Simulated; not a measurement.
# NiAl/LiH/NiAl: predicting the current at a higher bias

How it was computed: unnamed code, plane waves with PAW datasets, PBE. The lower electrode is NiAl (B2 001), the upper NiAl (B2 001) and the barrier 3 atomic planes of LiH (rock salt 001), 10.1 Å between the electrodes' last planes; the interfaces come from a short slab relaxed first (with D3(BJ) where the barrier is layered). Density and potential are solved under bias with the ions held; a positive bias raises the lower lead's Fermi level. The zero-bias conductance is G₀ = 6.02e13 S/m². The mesh check is the change of the current on every other mesh point.

What is known so far:

| V (V) | J (ampere/m²) | J / G₀V | mesh check (%) | lead misfit (meV) |
| --- | --- | --- | --- | --- |
| −0.20 | −1.24e13 | 1.0342 | 0 | 27 |
| +0.20 | 1.25e13 | 1.0375 | 0 | 27 |

Q: Write J = G₀V (1 + aV + bV²), the first terms of a series in the bias, fix a and b from the two rows, and predict J at +1 V.

Working: The odd part gives a = (1.0375 − 1.0342) / (2 × 0.2) = 0.008 V⁻¹, and the even part b = ((1.0375 + 1.0342) / 2 − 1) / 0.2² = 0.896 V⁻². At 1 V the bracket is 1 + (0.008) + (0.896) = 1.905, so J = 1.15e14 ampere/m².

What the calculation gave: The run gave 4.28e13 ampere/m² (J / G₀V = 0.711), with a mesh check of 0 %. The prediction is 2.68 times that, too high by a factor of 2.7. Whether higher terms of the series or mesh errors of the fitted rows make the miss wasn't traced.

**Limits.** The interfaces are ideal, one cell wide, strained to a common net and relaxed from one registry with their symmetry kept. No spin-orbit coupling, phonons, disorder or image charges enter. The rows shown are chosen by tests on error estimates (under 100 to 120 %), lead steps (under 150 meV, though the program warns over 25), intact interfaces and, for fits, a steady trend in the rows shown; the data set holds 87 series of this kind, and not all pass.

What the underlying runs cost (PBE, cutoff 420 eV), all on 4 threads of Arm Neoverse V1, shared host:

| run | formula | atoms | k-mesh | wall time |
| --- | --- | --- | --- | --- |
| cell relaxation | AlNi | 2 | 12×12×11 | 3.3 s |
| relaxation of atoms | LiAlNiH | 16 | 8×8×1 | 38 s |
| SCF and current under bias | Li3Al14Ni16H3 | 36 | 10×10×1 | 34 min |
